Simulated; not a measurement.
# Simulated STM of Ir(100)-(3x1)-Cl, hollow site, part 2 of 3

Aim: Tersoff-Hamann images and vacuum spectra of Ir(100)-(3x1)-Cl, hollow site.

Plane-wave DFT, PBE-D3(BJ), built-in PAW (the session's first sound run).

So far, work function, upper face (eV): step 2 (relaxing the slab) 5.04.

## (3) Band densities for the images

This step: plane-wave DFT, PBE-D3(BJ), built-in PAW; Tersoff-Hamann images.

In the Tersoff-Hamann model the current follows the density of the states between the Fermi level and the bias, at the tip's place. That density is a faint tail, so the mesh is dense, empty bands are added and converged tightly, and narrow windows give the spectrum.

input.yaml

```yaml
crystal:
  lattice:
    - [8.1458701193, 0.0, 0.0]
    - [0.0, 2.7152900398, 0.0]
    - [0.0, 0.0, 24.3267469483]
  atoms:
    - { symbol: Ir, position: [0.1666666667, 0.5, 0.3494096444] }
    - { symbol: Ir, position: [0.5000000017, 0.5, 0.3494096444] }
    - { symbol: Ir, position: [0.8333333317, 0.5, 0.3494096444] }
    - { symbol: Ir, position: [1.7e-09, 0.0, 0.428335117] }
    - { symbol: Ir, position: [0.3333333317, 0.0, 0.428335117] }
    - { symbol: Ir, position: [0.6666666667, 0.0, 0.428335117] }
    - { symbol: Ir, position: [0.1666666667, 0.5, 0.5072399493] }
    - { symbol: Ir, position: [0.4957197844, 0.5, 0.5085589303] }
    - { symbol: Ir, position: [0.8376135489, 0.5, 0.5085589303] }
    - { symbol: Ir, position: [-0.0096673425, 0.0, 0.5852430748] }
    - { symbol: Ir, position: [0.3430006758, 0.0, 0.5852430748] }
    - { symbol: Ir, position: [0.6666666667, 0.0, 0.5839423571] }
    - { symbol: Cl, position: [0.1666666667, 0.5, 0.6563539819] }
kpoints:
  mp_grid: { grid: [8, 22, 1] }
hamiltonian:
  xc: pbe
  dispersion: d3bj
scf:
  occupations: { method: fermi_dirac, width: 0.05 }
  convergence: { dr2_threshold: 1.0e-09 }
  n_extra_bands: 26
efield:
  axis: 3
  dipole_correction: true
  ramp_position: 0.97
  ramp_width: 0.06
output:
  band_densities:
    - { e_range: [-0.2, 0] }
    - { e_range: [-0.7, 0] }
    - { e_range: [-1.5, 0] }
    - { e_range: [0, 0.2] }
    - { e_range: [0, 0.7] }
    - { e_range: [0, 1.5] }
    - { e_range: [-2.0, -1.8] }
    - { e_range: [-1.8, -1.6] }
    - { e_range: [-1.6, -1.4] }
    - { e_range: [-1.4, -1.2] }
    - { e_range: [-1.2, -1.0] }
    - { e_range: [-1.0, -0.8] }
    - { e_range: [-0.8, -0.6] }
    - { e_range: [-0.6, -0.4] }
    - { e_range: [-0.4, -0.2] }
    - { e_range: [0.2, 0.4] }
    - { e_range: [0.4, 0.6] }
    - { e_range: [0.6, 0.8] }
    - { e_range: [0.8, 1.0] }
    - { e_range: [1.0, 1.2] }
    - { e_range: [1.2, 1.4] }
    - { e_range: [1.4, 1.6] }
    - { e_range: [1.6, 1.8] }
    - { e_range: [1.8, 2.0] }
  band_residual_tolerance: 0.0001
  dos: { projected: true, e_range: [-5, 4] }
  write_potential: true
  write_density: true
  volumetric_format: npy
```

On the command line:

```sh
$ dft run input.yaml --threads 4 --pin off --max-ram 6144MiB --backend cpu --events-out ev --progress --plain --runs-dir out
```

Numbers of over 12 decimals in the logs are rounded to 6 here.

What it wrote:

```text
[...]
Crystal: 13 atoms, lattice volume = 538.069 Å³
Basis set: ecut = 420 eV, 10603 PW (Γ)
Bands: 132, of which v1, the nominal top of the filled ones, is band 106 counted from 1 (105 counted from 0)
Symmetry: 4 space group operations
[...]
k-points: 60 of 176
[...]
SCF iter   1: F=—  HF=-144302.471516 eV  |F-HF|=—  |Δ(HF+E_count)|=         —  Δρ=8.13e-3  dr2=4.16e0  ethr=1.77e-3  p=0.061 e·Å  D=2.06e-2 V/Å  ΔV_dip=-0.50 eV  dr2_dipole=1.22e0  V_vac-E_F(+/−)=4.61/5.11 eV  ⟨swp⟩=8.0  Hψ=34160  notcnv=0  defer=390
[...]
SCF iter  11: F=-144302.391990 eV  HF=-144302.391990 eV  |F-HF|=2.27e-9  |Δ(HF+E_count)|=   5.38e-9  Δρ=3.07e-7  dr2=7.27e-10  ethr=1.00e-12  p=0.065 e·Å  D=2.18e-2 V/Å  ΔV_dip=-0.53 eV  dr2_dipole=1.01e-11  V_vac-E_F(+/−)=5.05/5.58 eV  ⟨swp⟩=22.0  Hψ=34547  notcnv=0
SCF 1 converged in 11 iterations: F = -144302.391990 eV  dr2 = 7.27e-10
[...]
NSCF: frozen V_eff on 14 k-points
efield: sawtooth ramp at fractional position 0.9700 (kept from the solve that this one continues, or follows in the run), width 0.0600; the density the first Hamiltonian is built on has a dipole p = 0.065 e·Å; the dipole correction subtracts the counter field D = 2.18e-2 V/Å, which shifts the + side's vacuum level by -0.53 eV against the − side's; the planar-averaged density in the ramp window peaks in size at 3.1e-6 e/Å³
[...]
SCF converged after 11 iterations
Free energy (F): -144302.391990 eV
[...]
Internal energy: -144302.256345 eV  (E = F + TS)
E sigma→0 (E₀):  -144302.324168 eV
Entropy (-TS):   -0.135645 eV (-10.434 meV/atom)
Fermi energy:    4.901057 eV
Dipole field:    D = 0.021797 V/Å  (p = 0.064816 e·Å, saw-weighted, corrected)
Work function:   Φ+ = 5.0469 eV   Φ− = 5.5772 eV
[...]
--- Band table (eV; the first three rows and the last of 60) ---
  k-point 0: bands = [... 102 lower, 4.5251, 4.5622, 4.7129, 4.8005, 4.8902, 4.9258, 4.9449, 4.9748, ... 22 higher]
  k-point 1: bands = [... 102 lower, 4.4437, 4.5924, 4.6765, 4.8210, 4.8621, 4.8947, 4.9614, 5.0430, ... 22 higher]
  k-point 2: bands = [... 102 lower, 4.3232, 4.3979, 4.5094, 4.7196, 4.8480, 4.9542, 4.9866, 5.1105, ... 22 higher]
  k-point 59: bands = [... 102 lower, 5.2714, 5.5889, 5.6101, 5.7317, 5.7437, 5.7533, 6.3139, 6.4662, ... 22 higher]
--- Band densities, each state counted as filled ---
  window                                       electrons  max residual (eV)  cut levels
  e_range: [-0.2, 0]                            3.534091             3.4e-6           0
  e_range: [-0.7, 0]                           11.102273             3.4e-6           0
  e_range: [-1.5, 0]                           23.670455             3.4e-6           0
  e_range: [0, 0.2]                             2.852273             4.3e-5           0
  e_range: [0, 0.7]                            11.193182             5.0e-5           0
  e_range: [0, 1.5]                            21.431818             5.0e-5           0
  e_range: [-2, -1.8]                           3.556818             2.4e-6           0
  e_range: [-1.8, -1.6]                         2.943182             2.0e-6           0
  e_range: [-1.6, -1.4]                         3.011364             1.9e-6           0
  e_range: [-1.4, -1.2]                         2.795455             2.4e-6           0
  e_range: [-1.2, -1]                           3.136364             2.1e-6           0
  e_range: [-1, -0.8]                           3.602273             1.8e-6           0
  e_range: [-0.8, -0.6]                         2.897727             2.4e-6           0
  e_range: [-0.6, -0.4]                         2.784091             2.2e-6           0
  e_range: [-0.4, -0.2]                         3.215909             2.6e-6           0
  e_range: [0.2, 0.4]                           3.238636             4.3e-5           0
  e_range: [0.4, 0.6]                           2.931818             5.0e-5           0
  e_range: [0.6, 0.8]                           3.556818             3.3e-5           0
  e_range: [0.8, 1]                             3.556818             2.7e-5           0
  e_range: [1, 1.2]                             2.977273             2.6e-5           0
  e_range: [1.2, 1.4]                           1.738636             2.8e-5           0
  e_range: [1.4, 1.6]                           1.113636             2.6e-5           0
  e_range: [1.6, 1.8]                           0.988636             2.9e-5           0
  e_range: [1.8, 2]                             0.784091             2.5e-5           0
```

Run time: 2.6 min. Hardware: 4 threads of Intel Xeon at 2.60GHz (Ice Lake), shared host; peak memory 4.6 GiB; 10 min of CPU time.

In the SCF lines HF is the Harris–Foulkes energy and dr2 the Hartree energy of the density residual, in eV; the loop may stop once dr2 is under the threshold and the program's other checks hold. Hψ counts applications of the Hamiltonian.

Numbers from this step:

* energy at zero smearing: -144302.3242 eV
* work function, upper face: 5.047 eV
* work function, lower face: 5.577 eV
* dipole along the normal: 0.06482 e·Å
* decay constant at -0.2 V: 1.310 Å⁻¹
* decay constant at -0.7 V: 1.340 Å⁻¹
* decay constant at -1.5 V: 1.375 Å⁻¹
* decay constant at +0.2 V: 1.314 Å⁻¹
* decay constant at +0.7 V: 1.239 Å⁻¹
* decay constant at +1.5 V: 1.159 Å⁻¹
* step between the vacuum levels: -0.5303 eV

Tip height over the top atom over a1 and a2. Constant current at the density 4.832e-06 e/Å^3, sample bias +0.7 V.

Values in Å, 12 rows by 16 columns, each cell a mean:
```
3.59 3.72 3.78 3.78 3.71 3.57 3.37 3.15 3.01 2.99 3.00 3.00 2.99 3.03 3.17 3.39
3.61 3.74 3.80 3.79 3.72 3.58 3.39 3.16 3.01 2.99 3.00 3.00 2.99 3.03 3.19 3.41
3.63 3.76 3.82 3.81 3.74 3.60 3.41 3.18 3.02 2.99 3.00 2.99 2.99 3.04 3.20 3.43
3.65 3.78 3.84 3.83 3.76 3.63 3.43 3.20 3.03 2.99 2.99 2.99 2.99 3.05 3.22 3.45
3.67 3.79 3.85 3.84 3.78 3.64 3.44 3.21 3.03 2.98 2.99 2.99 2.99 3.05 3.24 3.47
3.67 3.80 3.86 3.85 3.78 3.65 3.45 3.22 3.03 2.98 2.99 2.98 2.99 3.05 3.24 3.48
3.67 3.79 3.85 3.85 3.78 3.65 3.45 3.21 3.03 2.98 2.99 2.99 2.99 3.05 3.24 3.47
3.66 3.78 3.84 3.84 3.77 3.63 3.44 3.20 3.03 2.98 2.99 2.99 2.99 3.05 3.23 3.46
3.64 3.77 3.82 3.82 3.75 3.62 3.42 3.19 3.02 2.99 2.99 2.99 2.99 3.04 3.21 3.44
3.62 3.74 3.80 3.80 3.73 3.59 3.39 3.17 3.02 2.99 3.00 3.00 2.99 3.03 3.19 3.42
3.60 3.73 3.79 3.78 3.71 3.57 3.37 3.15 3.01 2.99 3.00 3.00 2.99 3.03 3.18 3.40
3.59 3.72 3.78 3.77 3.70 3.56 3.37 3.15 3.01 2.99 3.00 3.00 2.99 3.02 3.17 3.39
```
Columns: a1 from 0 to 0.967; rows upwards: a2 from 0 to 0.95.

Tip height over the top atom over a1 and a2. Constant current at the density 1.331e-05 e/Å^3, sample bias +1.5 V.

Ten even steps from '_' (2.92 Å) to '@' (3.87 Å):
```
**##%%%%@@@@@@%%%%##**++==--::..__________________..::--==++
**##%%@@@@@@@@@@%%##**++==--::..__________________..::--==++
####%%@@@@@@@@@@%%####++==--::..__________________..::--==++
##%%%%@@@@@@@@@@%%%%##**==--::..__________________..::--==**
##%%%%@@@@@@@@@@%%%%##**==--::..__________________..::--==**
##%%%%@@@@@@@@@@%%%%##**++--::..__________________..::--++**
##%%@@@@@@@@@@@@@@%%##**++--::..__________________..::--++**
##%%@@@@@@@@@@@@@@%%##**++--::..__________________..::--++**
##%%@@@@@@@@@@@@@@%%##**++--::..__________________..::--++**
##%%@@@@@@@@@@@@@@%%##**++--::..__________________..::--++**
##%%@@@@@@@@@@@@@@%%##**++--::..__________________..::--++**
##%%@@@@@@@@@@@@@@%%##**++--::..__________________..::--++**
##%%@@@@@@@@@@@@@@%%##**++--::..__________________..::--++**
##%%%%@@@@@@@@@@%%%%##**++--::..__________________..::--++**
##%%%%@@@@@@@@@@%%%%##**==--::..__________________..::--==**
##%%%%@@@@@@@@@@%%%%##**==--::..__________________..::--==**
####%%@@@@@@@@@@%%####++==--::..__________________..::--==++
**##%%@@@@@@@@@@%%##**++==--::..__________________..::--==++
**##%%%%@@@@@@%%%%##**++==--::..__________________..::--==++
**##%%%%@@@@@@%%%%##**++==--::..__________________..::--==++
```
Columns: a1 from 0 to 0.967; rows upwards: a2 from 0 to 0.95.

Tip height over the top atom over a1 and a2. Constant current at the density 2.849e-06 e/Å^3, sample bias -0.7 V.

Ten even steps from '0' (3.04 Å) to '9' (3.85 Å):
```
678899988764310000000000000134
678999998764310000000000000134
678999998764320000000000000234
678999998765320000000000000235
678999998765320000000000000235
678999998765320000000000000235
678999998765320000000000000235
678999998765320000000000000235
678999998765320000000000000235
678999998765320000000000000235
678999998765320000000000000235
678999998765320000000000000235
678999998765320000000000000235
678999998765320000000000000235
678999998765320000000000000235
678999998765320000000000000235
678999998764320000000000000234
678999998764310000000000000134
678899988764310000000000000134
678899988764310000000000000134
```
Columns: a1 from 0 to 0.967; rows upwards: a2 from 0 to 0.95.

Tip height over the top atom over a1 and a2. Constant current at the density 5.016e-06 e/Å^3, sample bias -1.5 V.

Ten even steps from '0' (3.03 Å) to '9' (3.85 Å):
```
678999998764310000000000000134
678999998764310000000000000134
678999998764310000000000000134
678999998764310000000000000134
678999998764310000000000000134
678999998765310000000000000135
678999998765310000000000000135
678999998765310000000000000135
678999998765320000000000000235
678999998765320000000000000235
678999998765320000000000000235
678999998765310000000000000135
678999998765310000000000000135
678999998765310000000000000135
678999998764310000000000000134
678999998764310000000000000134
678999998764310000000000000134
678999998764310000000000000134
678999998764310000000000000134
678999998764310000000000000134
```
Columns: a1 from 0 to 0.967; rows upwards: a2 from 0 to 0.95.

Density over a1 and a2. Constant height 3.5 Å over the top atom, sample bias +1.5 V.

Values in units of 1e-5 e/Å³, 12 rows by 16 columns, each cell a mean:
```
1.8 2.4 2.8 2.7 2.3 1.7 1.1 0.7 0.5 0.4 0.4 0.4 0.4 0.5 0.7 1.1
1.8 2.5 2.9 2.8 2.4 1.7 1.1 0.7 0.5 0.4 0.4 0.4 0.4 0.5 0.7 1.2
1.9 2.6 3.0 3.0 2.5 1.8 1.2 0.7 0.5 0.4 0.4 0.4 0.4 0.5 0.8 1.2
2.0 2.7 3.2 3.1 2.6 1.9 1.2 0.7 0.5 0.4 0.4 0.4 0.4 0.5 0.8 1.3
2.0 2.8 3.3 3.2 2.7 1.9 1.2 0.7 0.5 0.4 0.4 0.4 0.4 0.5 0.8 1.3
2.1 2.9 3.3 3.3 2.7 2.0 1.2 0.8 0.5 0.4 0.4 0.4 0.4 0.5 0.8 1.3
2.1 2.8 3.3 3.3 2.7 1.9 1.2 0.7 0.5 0.4 0.4 0.4 0.4 0.5 0.8 1.3
2.0 2.7 3.2 3.2 2.6 1.9 1.2 0.7 0.5 0.4 0.4 0.4 0.4 0.5 0.8 1.3
1.9 2.6 3.1 3.0 2.5 1.8 1.2 0.7 0.5 0.4 0.4 0.4 0.4 0.5 0.8 1.2
1.8 2.5 2.9 2.9 2.4 1.7 1.1 0.7 0.5 0.4 0.4 0.4 0.4 0.5 0.7 1.2
1.8 2.4 2.8 2.8 2.3 1.7 1.1 0.7 0.5 0.4 0.4 0.4 0.4 0.5 0.7 1.2
1.7 2.4 2.7 2.7 2.3 1.7 1.1 0.7 0.5 0.4 0.4 0.4 0.4 0.5 0.7 1.1
```
Columns: a1 from 0 to 0.967; rows upwards: a2 from 0 to 0.95.

Local density of states 4 A over the top atom against energy, zero at the Fermi level; values in e/(Å³ eV):

```csv
energy (eV),mean over the cell,over Cl (atom 13),over Ir (atom 10)
-1.90,4.0e-7,1.1e-6,5.1e-7
-1.70,4.9e-7,1.4e-6,5.7e-7
-1.50,4.9e-7,1.4e-6,5.8e-7
-1.30,5.4e-7,1.6e-6,6.6e-7
-1.10,6.8e-7,1.9e-6,7.8e-7
-0.90,7.6e-7,2.0e-6,8.7e-7
-0.70,7.0e-7,1.8e-6,8.3e-7
-0.50,1.1e-6,2.8e-6,1.2e-6
-0.30,1.2e-6,2.7e-6,1.4e-6
-0.10,1.1e-6,2.6e-6,1.3e-6
0.10,1.1e-6,2.6e-6,1.4e-6
0.30,2.1e-6,5.3e-6,2.4e-6
0.50,1.9e-6,4.7e-6,2.2e-6
0.70,2.9e-6,6.6e-6,3.6e-6
0.90,3.1e-6,6.7e-6,3.7e-6
1.10,4.6e-6,1.0e-5,6.0e-6
1.30,3.6e-6,8.5e-6,4.7e-6
1.50,5.2e-6,9.5e-6,6.0e-6
1.70,5.3e-6,1.1e-5,6.6e-6
1.90,3.7e-6,8.9e-6,4.2e-6
```

States from -0.2 to 0 eV. The planar mean of the window's density by height over the top atom:

```
height over the top atom (Å)  planar mean of the window's density (e/Å³)
                        1.50                                      1.5e-4
                        1.75                                      7.8e-5
                        2.00                                      4.1e-5
                        2.25                                      2.1e-5
                        2.50                                      1.1e-5
                        2.75                                      5.7e-6
                        3.00                                      3.0e-6
                        3.25                                      1.5e-6
                        3.50                                      8.0e-7
                        3.75                                      4.1e-7
                        4.00                                      2.1e-7
                        4.25                                      1.1e-7
                        4.50                                      5.8e-8
                        4.75                                      3.0e-8
                        5.00                                      1.6e-8
                        5.25                                      8.3e-9
                        5.50                                      4.4e-9
                        5.75                                      2.3e-9
                        6.00                                      1.2e-9
                        6.25                                     6.5e-10
                        6.50                                     3.5e-10
                        6.75                                     1.9e-10
```

Projected DOS per atom over height of the atomic layer and energy from the Fermi level. Layers: Ir3 Ir3 Ir3 Ir3 Cl from below.

Values in states/eV, 22 rows by 5 columns, each cell a mean:
```
0.16 0.19 0.22 0.19 0.05
0.15 0.21 0.17 0.20 0.06
0.18 0.24 0.20 0.21 0.07
0.22 0.26 0.24 0.23 0.08
0.29 0.25 0.24 0.26 0.10
0.38 0.30 0.28 0.40 0.13
0.65 0.72 0.68 0.67 0.19
1.28 1.49 1.51 1.25 0.32
1.23 1.21 1.38 1.27 0.38
1.60 1.01 0.95 1.37 0.37
1.83 1.01 0.87 1.48 0.29
1.68 1.02 0.80 1.33 0.30
1.58 0.93 0.91 1.46 0.43
1.45 1.00 0.85 1.49 0.40
2.06 1.10 1.04 1.61 0.35
1.80 0.82 0.69 1.38 0.46
1.20 0.59 0.62 1.05 0.45
1.45 1.53 1.55 1.57 0.34
1.33 1.60 1.75 1.31 0.42
0.93 1.08 1.18 1.09 0.51
1.08 1.24 1.26 0.94 0.95
0.98 1.04 0.96 0.84 0.65
```
Columns: height of the atomic layer (Å) from 8.5 to 16.0 (not evenly spaced); rows upwards: energy from the Fermi level (eV) from -4.97 to 3.92.

Band density in the ca plane at fractional y = 0.500, with atoms of Ir and Cl within 0.2 Å of it.

Ten steps, logarithmic in the rise over the least value, from '0' (0.00 Å⁻³) to '9' (0.13 Å⁻³), each cell a mean:
```
34554432333113454112332110000000000000000000
45777763222236776312232110000000000000000000
47888985111258887631122110000000000000000000
57999996200268888741111110000000000000000000
46888985111257787632222211000000000000000000
35676653222235665423343321000000000000000000
34444322333212332223344321000000000000000000
34443322333212222223344321000000000000000000
35666642232235665323343321000000000000000000
46888874111246787532232211000000000000000000
57999996201268888742121110000000000000000000
47899985111258888631121110000000000000000000
45777863122246786412222110000000000000000000
34555532233123554112332110000000000000000000
23443322343111232123332111100000000000000000
34565542233224444222321123210000000000000000
46788874122257667522211344421000000000000000
46899985101268888631103544431000000000000000
46899985100268888631103544431000000000000000
46888874122257777522211445421000000000000000
34665542233234444222321133310000000000000000
23443322343111232123321111100000000000000000
```
Columns run along c (16.0 Å, from fractional 0.29 to 0.95 of the cell), rows up along a (8.1 Å). Atoms in or near the plane, at fractional coordinates: Ir at (0.35, 0.17), Ir at (0.35, 0.50), Ir at (0.35, 0.83), Ir at (0.51, 0.17), Ir at (0.51, 0.50), Ir at (0.51, 0.84), Cl at (0.66, 0.17).

Band density in the ca plane at fractional y = 0.500, with atoms of Ir and Cl within 0.2 Å of it.

Ten steps, logarithmic in the rise over the least value, from '0' (0.00 Å⁻³) to '9' (0.47 Å⁻³), each cell a mean:
```
34555422232113454112332110000000000000000000
45777753122235776312232110000000000000000000
57888985211257777521122110000000000000000000
57999996200257778631111110000000000000000000
46888985211246777532222210000000000000000000
35667653122235665323333221000000000000000000
34444321232112332223344321000000000000000000
23444321232112332123344321000000000000000000
35666642122234664323333221000000000000000000
46788875111246776532222210000000000000000000
57999996201257778631111110000000000000000000
57898985201257777631121110000000000000000000
46777763122235776322222110000000000000000000
34555432232123554112332110000000000000000000
33443322332111332112332111100000000000000000
34555532232123443212321123210000000000000000
45778863111246666422211444431000000000000000
46888985101257777631103554432000000000000000
46889985100257777631103544432000000000000000
46788864111246666422212454431000000000000000
34566542222224454222321233321000000000000000
34444321232111332112332111100000000000000000
```
Columns run along c (16.0 Å, from fractional 0.29 to 0.95 of the cell), rows up along a (8.1 Å). Atoms in or near the plane, at fractional coordinates: Ir at (0.35, 0.17), Ir at (0.35, 0.50), Ir at (0.35, 0.83), Ir at (0.51, 0.17), Ir at (0.51, 0.50), Ir at (0.51, 0.84), Cl at (0.66, 0.17).

Band density in the ca plane at fractional y = 0.500, with atoms of Ir and Cl within 0.2 Å of it.

Ten steps, logarithmic in the rise over the least value, from '0' (0.00 × 1e-1 Å⁻³) to '9' (8.79 × 1e-1 Å⁻³), each cell a mean:
```
34555432233223553223443210000000000000000000
45677753222245775322333210000000000000000000
47888985211367887632222210000000000000000000
57999996201368888741222210000000000000000000
46888885212356777632333211000000000000000000
35677653222234665333443321000000000000000000
34555422233212343223444321000000000000000000
34454322233212332223444321000000000000000000
35667642223234664323443321000000000000000000
46888875212346777532333211000000000000000000
57999996201368888741222210000000000000000000
47889986211368887632222210000000000000000000
45778764222245776322333210000000000000000000
34555432233223554223443210000000000000000000
34454322333212332123432111100000000000000000
34566532233223453223321233211000000000000000
46788874222356676432212455431000000000000000
47999996201368888642103554542100000000000000
47999996201368888642103554542100000000000000
46788874212356776532212455431000000000000000
34666542233234554223321233321000000000000000
34454322333212332123332111100000000000000000
```
Columns run along c (16.0 Å, from fractional 0.29 to 0.95 of the cell), rows up along a (8.1 Å). Atoms in or near the plane, at fractional coordinates: Ir at (0.35, 0.17), Ir at (0.35, 0.50), Ir at (0.35, 0.83), Ir at (0.51, 0.17), Ir at (0.51, 0.50), Ir at (0.51, 0.84), Cl at (0.66, 0.17).

By hand: a state at energy E under a flat barrier decays with κ = 0.512 √(barrier in eV) Å⁻¹. For the window at +0.2 V the mean barrier is 5.05 − (+0.10) = 4.95 eV, so κ = 1.14 Å⁻¹ for states at the zone centre; the fit gives 1.31 Å⁻¹. It is larger, as for states with momentum along the surface, which decay faster.

Over the biases and setpoints the corrugation runs from 0.77 to 0.95 Å.

(Part 2 of 3 ends here.)

[Logs are printed without paths, hosts, clocks, repeated set-up lines and the standing remarks that a program may print on its own settings, such as how far it seeks lower states.]

[Hosts, paths, dates, database ids (printed as entryN), source tags and the programs' standing remarks are cut or masked in the printed files.]
